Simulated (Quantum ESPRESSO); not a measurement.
**Magnetic state of La2Fe2Se2O3 from several starts**

Aim: find out which collinear order of La2Fe2Se2O3 costs least.

Method: PBEsol; plane waves with GBRV 1.5 PBEsol potentials, no spin-orbit coupling, in Quantum ESPRESSO 7.5.

**1. Starting point**

The structure is tetragonal, space group I4/mmm (No. 139). The conventional cell has a = 4.122 Å, b = 4.122 Å, c = 18.979 Å, α = 90.00°, β = 90.00°, γ = 90.00°. Nearest to La lie 4 O at 2.39 Å and 4 Se at 3.36 Å. Nearest to Fe lie 2 O at 2.06 Å and 4 Se at 2.77 Å. Se has 4 Fe at 2.77 Å and 4 La at 3.36 Å nearest. Nearest to O lie 4 Fe at 2.06 Å. Nearest to O lie 4 La at 2.39 Å. Farther neighbours and most contacts between anions are not listed.

Coordinates:

```cif
data_structure
_symmetry_space_group_name_H-M 'I4/mmm'
_symmetry_Int_Tables_number 139
_cell_length_a 4.1217
_cell_length_b 4.1217
_cell_length_c 18.9790
_cell_angle_alpha 90.000
_cell_angle_beta 90.000
_cell_angle_gamma 90.000
_cell_volume 322.42
loop_
_atom_site_label
_atom_site_type_symbol
_atom_site_symmetry_multiplicity
_atom_site_Wyckoff_symbol
_atom_site_fract_x
_atom_site_fract_y
_atom_site_fract_z
_atom_site_occupancy
La1 La 4 e 0.50000 0.50000 0.81367 1
Fe1 Fe 4 c 0.50000 0.00000 0.00000 1
Se1 Se 4 e 0.00000 0.00000 0.90215 1
O1 O 2 b 0.50000 0.50000 0.00000 1
O2 O 4 d 0.00000 0.50000 0.75000 1
```

The cell comes from Materials Project 2023-11-01, a database of computed structures, and need not be the stable phase.

**2. Run 1 (ferro ++)**

The signs are those of the starting moments on the seeded atoms, the atoms that are given a moment.

Input file pw.in:

```
&CONTROL
  calculation = 'scf'
  prefix = 'pwscf'
  outdir = './tmp'
  pseudo_dir = './pseudo'
  disk_io = 'nowf'
/
&SYSTEM
  ibrav = 0
  celldm(1) = 8
  nat = 9
  ntyp = 4
  ecutwfc = 40
  ecutrho = 280
  nbnd = 59
  occupations = 'smearing'
  smearing = 'fd'
  degauss = 0.00367493
  nspin = 2
  starting_magnetization(1) = 0
  starting_magnetization(2) = 0.25
  starting_magnetization(3) = 0
  starting_magnetization(4) = 0
/
&ELECTRONS
  conv_thr = 1.8d-08
  electron_maxstep = 150
  mixing_beta = 0.3
/
ATOMIC_SPECIES
La    138.9055 la_pbesol_v1.uspp.F.UPF
Fe     55.8450 fe_pbesol_v1.5.uspp.F.UPF
Se     78.9710 se_pbesol_v1.uspp.F.UPF
O      15.9990 o_pbesol_v1.2.uspp.F.UPF
CELL_PARAMETERS alat
  -0.4867992383363    0.4868027816909    2.2415679752646
   0.4867992383363   -0.4868027816909    2.2415679752646
   0.4867992383363    0.4868027816909   -2.2415679752646
ATOMIC_POSITIONS crystal
La      0.3136675000    0.3136675000    0.0000000000
La      0.6863325000    0.6863325000    0.0000000000
Fe      0.0000000000    0.5000000000    0.5000000000
Fe      0.5000000000    0.0000000000    0.5000000000
Se      0.9021490000    0.9021490000    0.0000000000
Se      0.0978510000    0.0978510000    0.0000000000
O       0.5000000000    0.5000000000    0.0000000000
O       0.2500010000    0.7500010000    0.5000000000
O       0.7499990000    0.2499990000    0.5000000000
K_POINTS automatic
6 6 6 0 0 0
```

On the command line:

```
> OMP_NUM_THREADS=1 mpirun -n 4 pw.x -nk 4 -in pw.in > pw.out
```

What it wrote:

```text
Program PWSCF v.7.5 starts

     Message from routine setup:
     using ibrav=0 with symmetry is DISCOURAGED, use correct ibrav instead

     K-points division:     npool     =       4
     Subspace diagonalization in iterative solution of the eigenvalue problem:

     G-vector sticks info
     --------------------
     sticks:   dense  smooth     PW     G-vecs:    dense   smooth      PW
     Sum        4395    2511    875                86063    37233    7675

     Using Slab Decomposition

     bravais-lattice index     =            0
     lattice parameter (alat)  =       8.0000  a.u.
     unit-cell volume          =    1087.8896 (a.u.)^3
     number of atoms/cell      =            9
     number of atomic types    =            4
     number of electrons       =        84.00
     number of Kohn-Sham states=           59
     kinetic-energy cutoff     =      40.0000  Ry
     charge density cutoff     =     280.0000  Ry
     scf convergence threshold =      1.8E-08
     mixing beta               =       0.3000
     number of iterations used =            8  plain     mixing
     Exchange-correlation= SLA  PW   PSX  PSC
                           (   1   4  10   8   0   0   0)

     celldm(1)=   8.000000  celldm(2)=   0.000000  celldm(3)=   0.000000
     celldm(4)=   0.000000  celldm(5)=   0.000000  celldm(6)=   0.000000

     crystal axes: (cart. coord. in units of alat)
               a(1) = (  -0.486799   0.486803   2.241568 )
               a(2) = (   0.486799  -0.486803   2.241568 )
               a(3) = (   0.486799   0.486803  -2.241568 )

     reciprocal axes: (cart. coord. in units 2 pi/alat)
               b(1) = (  0.000000  1.027110  0.223058 )
               b(2) = (  1.027117  0.000000  0.223058 )
               b(3) = (  1.027117  1.027110  0.000000 )

     PseudoPot. # 1 for La read from file:
     la_pbesol_v1.uspp.F.UPF
     Pseudo is Ultrasoft + core correction, Zval = 11.0
     Generated by new atomic code, or converted to UPF format
     Using radial grid of  995 points,  8 beta functions with:
                l(1) =   0
                l(2) =   0
                l(3) =   1
                l(4) =   1
                l(5) =   2
                l(6) =   2
                l(7) =   3
                l(8) =   3
     Q(r) pseudized with  8 coefficients,  rinner =    1.700   1.700   1.700
                                                       1.700   1.700   1.700
                                                       1.700

     PseudoPot. # 2 for Fe read from file:
     fe_pbesol_v1.5.uspp.F.UPF
     Pseudo is Ultrasoft + core correction, Zval = 16.0
     Generated by new atomic code, or converted to UPF format
     Using radial grid of  861 points,  6 beta functions with:
                l(1) =   0
                l(2) =   0
                l(3) =   1
                l(4) =   1
                l(5) =   2
                l(6) =   2
     Q(r) pseudized with  8 coefficients,  rinner =    1.000   1.000   1.000
                                                       1.000   1.000

     PseudoPot. # 3 for Se read from file:
     se_pbesol_v1.uspp.F.UPF
     Pseudo is Ultrasoft + core correction, Zval =  6.0
     Generated by new atomic code, or converted to UPF format
     Using radial grid of  877 points,  6 beta functions with:
                l(1) =   0
                l(2) =   0
                l(3) =   1
                l(4) =   1
                l(5) =   2
                l(6) =   2
     Q(r) pseudized with  8 coefficients,  rinner =    1.300   1.300   1.300
                                                       1.300   1.300

     PseudoPot. # 4 for O  read from file:
     o_pbesol_v1.2.uspp.F.UPF
     Pseudo is Ultrasoft + core correction, Zval =  6.0
     Generated by new atomic code, or converted to UPF format
     Using radial grid of  737 points,  5 beta functions with:
                l(1) =   0
                l(2) =   0
                l(3) =   1
                l(4) =   1
                l(5) =   2
     Q(r) pseudized with  8 coefficients,  rinner =    0.900   0.900   0.900
                                                       0.900   0.900

     atomic species   valence    mass     pseudopotential
     La               11.00   138.90550     La( 1.00)
     Fe               16.00    55.84500     Fe( 1.00)
     Se                6.00    78.97100     Se( 1.00)
     O                 6.00    15.99900     O ( 1.00)

     Starting magnetic structure
     atomic species   magnetization
     La              0.000
     Fe              0.250
     Se              0.000
     O               0.000

      8 Sym. Ops., with inversion, found

   Cartesian axes

     site n.     atom                  positions (alat units)
         1        La     tau(   1) = (  -0.0000000  -0.0000000   1.4062140  )
         2        La     tau(   2) = (  -0.0000000  -0.0000000   3.0769219  )
         3        Fe     tau(   3) = (   0.4867992   0.0000000   0.0000000  )
         4        Fe     tau(   4) = (   0.0000000   0.4868028   0.0000000  )
         5        Se     tau(   5) = (  -0.0000000  -0.0000000   4.0444566  )
         6        Se     tau(   6) = (  -0.0000000   0.0000000   0.4386793  )
         7        O      tau(   7) = (   0.0000000   0.0000000   2.2415680  )
         8        O      tau(   8) = (   0.4867992  -0.0000000   1.1207885  )
         9        O      tau(   9) = (   0.0000000   0.4868028   1.1207795  )

     number of k points=    46  Fermi-Dirac smearing, width (Ry)=  0.0037
                       cart. coord. in units 2pi/alat
        k(    1) = (   0.0000000   0.0000000   0.0000000), wk =   0.0046296
        k(    2) = (   0.1711862   0.1711850   0.0000000), wk =   0.0185185
        k(    3) = (   0.3423725   0.3423700   0.0000000), wk =   0.0185185
        k(    4) = (  -0.5135587  -0.5135550   0.0000000), wk =   0.0092593
        k(    5) = (   0.1711862   0.0000000   0.0371764), wk =   0.0185185
        [... 41 further k-points ...]

     Dense  grid:    86063 G-vectors     FFT dimensions: ( 100, 100, 100)

     Smooth grid:    37233 G-vectors     FFT dimensions: (  75,  75,  75)

     Check: negative core charge=   -0.000014
     Generating pointlists ...
     new r_m :   0.2328 (alat units)  1.8622 (a.u.) for type    1
     new r_m :   0.2008 (alat units)  1.6064 (a.u.) for type    2
     new r_m :   0.2703 (alat units)  2.1625 (a.u.) for type    3
     new r_m :   0.2008 (alat units)  1.6064 (a.u.) for type    4

     Initial potential from superposition of free atoms

     starting charge      81.9411, renormalised to      84.0000

     negative rho (up, down):  7.774E-02 7.774E-02
     Starting wfcs are   86 randomized atomic wfcs

     Self-consistent Calculation

     iteration #  1     ecut=    40.00 Ry     beta= 0.30
     Davidson diagonalization with overlap
     ethr =  1.00E-02,  avg # of iterations =  4.8

     negative rho (up, down):  7.614E-02 7.619E-02

     total energy              =    -857.58972581 Ry
     estimated scf accuracy    <      69.33123369 Ry

     total magnetization       =     0.38 Bohr mag/cell
     absolute magnetization    =     0.88 Bohr mag/cell

     iteration #  2     ecut=    40.00 Ry     beta= 0.30
     Davidson diagonalization with overlap
     ethr =  1.00E-02,  avg # of iterations =  6.8

     total energy              =    -866.09766022 Ry
     estimated scf accuracy    <     703.23727577 Ry

     total magnetization       =     0.06 Bohr mag/cell
     absolute magnetization    =     0.20 Bohr mag/cell

     iteration #  3     ecut=    40.00 Ry     beta= 0.30
     Davidson diagonalization with overlap
     ethr =  1.00E-02,  avg # of iterations =  8.1

     negative rho (up, down):  8.269E-03 8.324E-03

     total energy              =    -885.64080206 Ry
     estimated scf accuracy    <      92.64268675 Ry

     total magnetization       =     0.79 Bohr mag/cell
     absolute magnetization    =     0.97 Bohr mag/cell

     [... further iterations left out ...]

     iteration # 19     ecut=    40.00 Ry     beta= 0.30
     Davidson diagonalization with overlap
     ethr =  7.17E-10,  avg # of iterations =  4.1

     negative rho (up, down):  5.374E-02 5.592E-02

     total energy              =    -888.92168098 Ry
     estimated scf accuracy    <       0.00000016 Ry

     total magnetization       =     8.00 Bohr mag/cell
     absolute magnetization    =     8.07 Bohr mag/cell

     iteration # 20     ecut=    40.00 Ry     beta= 0.30
     Davidson diagonalization with overlap
     ethr =  1.95E-10,  avg # of iterations =  3.8

     negative rho (up, down):  5.374E-02 5.591E-02

     total energy              =    -888.92168103 Ry
     estimated scf accuracy    <       0.00000005 Ry

     total magnetization       =     8.00 Bohr mag/cell
     absolute magnetization    =     8.07 Bohr mag/cell

     iteration # 21     ecut=    40.00 Ry     beta= 0.30
     Davidson diagonalization with overlap
     ethr =  5.94E-11,  avg # of iterations =  4.1

     negative rho (up, down):  5.374E-02 5.591E-02

     total energy              =    -888.92168106 Ry
     estimated scf accuracy    <       0.00000002 Ry

     total magnetization       =     8.00 Bohr mag/cell
     absolute magnetization    =     8.07 Bohr mag/cell

     iteration # 22     ecut=    40.00 Ry     beta= 0.30
     Davidson diagonalization with overlap
     ethr =  2.91E-11,  avg # of iterations =  2.3

     negative rho (up, down):  5.374E-02 5.592E-02

     Magnetic moment per site  (integrated on atomic sphere of radius R)
     atom   1 (R=0.233)  charge=  6.2478  magn=  0.0144
     atom   2 (R=0.233)  charge=  6.2478  magn=  0.0144
     atom   3 (R=0.201)  charge= 13.3197  magn=  3.2368
     atom   4 (R=0.201)  charge= 13.3197  magn=  3.2368
     atom   5 (R=0.270)  charge=  4.4454  magn=  0.1852
     atom   6 (R=0.270)  charge=  4.4454  magn=  0.1852
     atom   7 (R=0.201)  charge=  5.5646  magn=  0.2903
     atom   8 (R=0.201)  charge=  5.6081  magn=  0.0129
     atom   9 (R=0.201)  charge=  5.6081  magn=  0.0129

     End of self-consistent calculation

     [... lines left out ...]
     the Fermi energy is    10.6318 ev

!    total energy              =    -888.92168106 Ry
     estimated scf accuracy    <          5.9E-09 Ry
     smearing contrib. (-TS)   =      -0.00188303 Ry
     internal energy E=F+TS    =    -888.91979803 Ry

     The total energy is F=E-TS. E is the sum of the following terms:
     one-electron contribution =    -514.90518188 Ry
     hartree contribution      =     298.81032126 Ry
     xc contribution           =    -236.31004877 Ry
     ewald contribution        =    -436.51488864 Ry

     total magnetization       =     8.00 Bohr mag/cell
     absolute magnetization    =     8.07 Bohr mag/cell

     convergence has been achieved in  22 iterations

=------------------------------------------------------------------------------=
   JOB DONE.
=------------------------------------------------------------------------------=
```

Wall time 9.1 min (4 MPI ranks of AMD EPYC 9R14 (Zen 4), shared host); peak memory 2.1 GiB.

Spin moment in the atom's sphere by atom:

| atom | spin moment in the atom's sphere (μB) |
| --- | --- |
| La1 | 0.01 |
| La2 | 0.01 |
| Fe3 | 3.24 |
| Fe4 | 3.24 |
| Se5 | 0.19 |
| Se6 | 0.19 |
| O7 | 0.29 |
| O8 | 0.01 |
| O9 | 0.01 |

This step gave:

```
smearing term TS       : 0.02562 eV
magnetization          : 8 μB
absolute magnetization : 8.066 μB
final state            : ferromagnetic
```

[end of part 1 of 3]

[Logs and program files are shortened in this print: banners, set-up blocks, solver, clock and traceback lines can be left out without a mark of their own.]

[Logs are printed without paths, hosts, clocks, repeated set-up lines and the standing remarks that a program may print on its own settings, such as how far it seeks lower states.]

[Hosts, paths, dates, database ids (printed as entryN), source tags and the programs' standing remarks are cut or masked in the printed files.]

[Where a cell is said to come from a database of computed structures, the database is the Materials Project.]
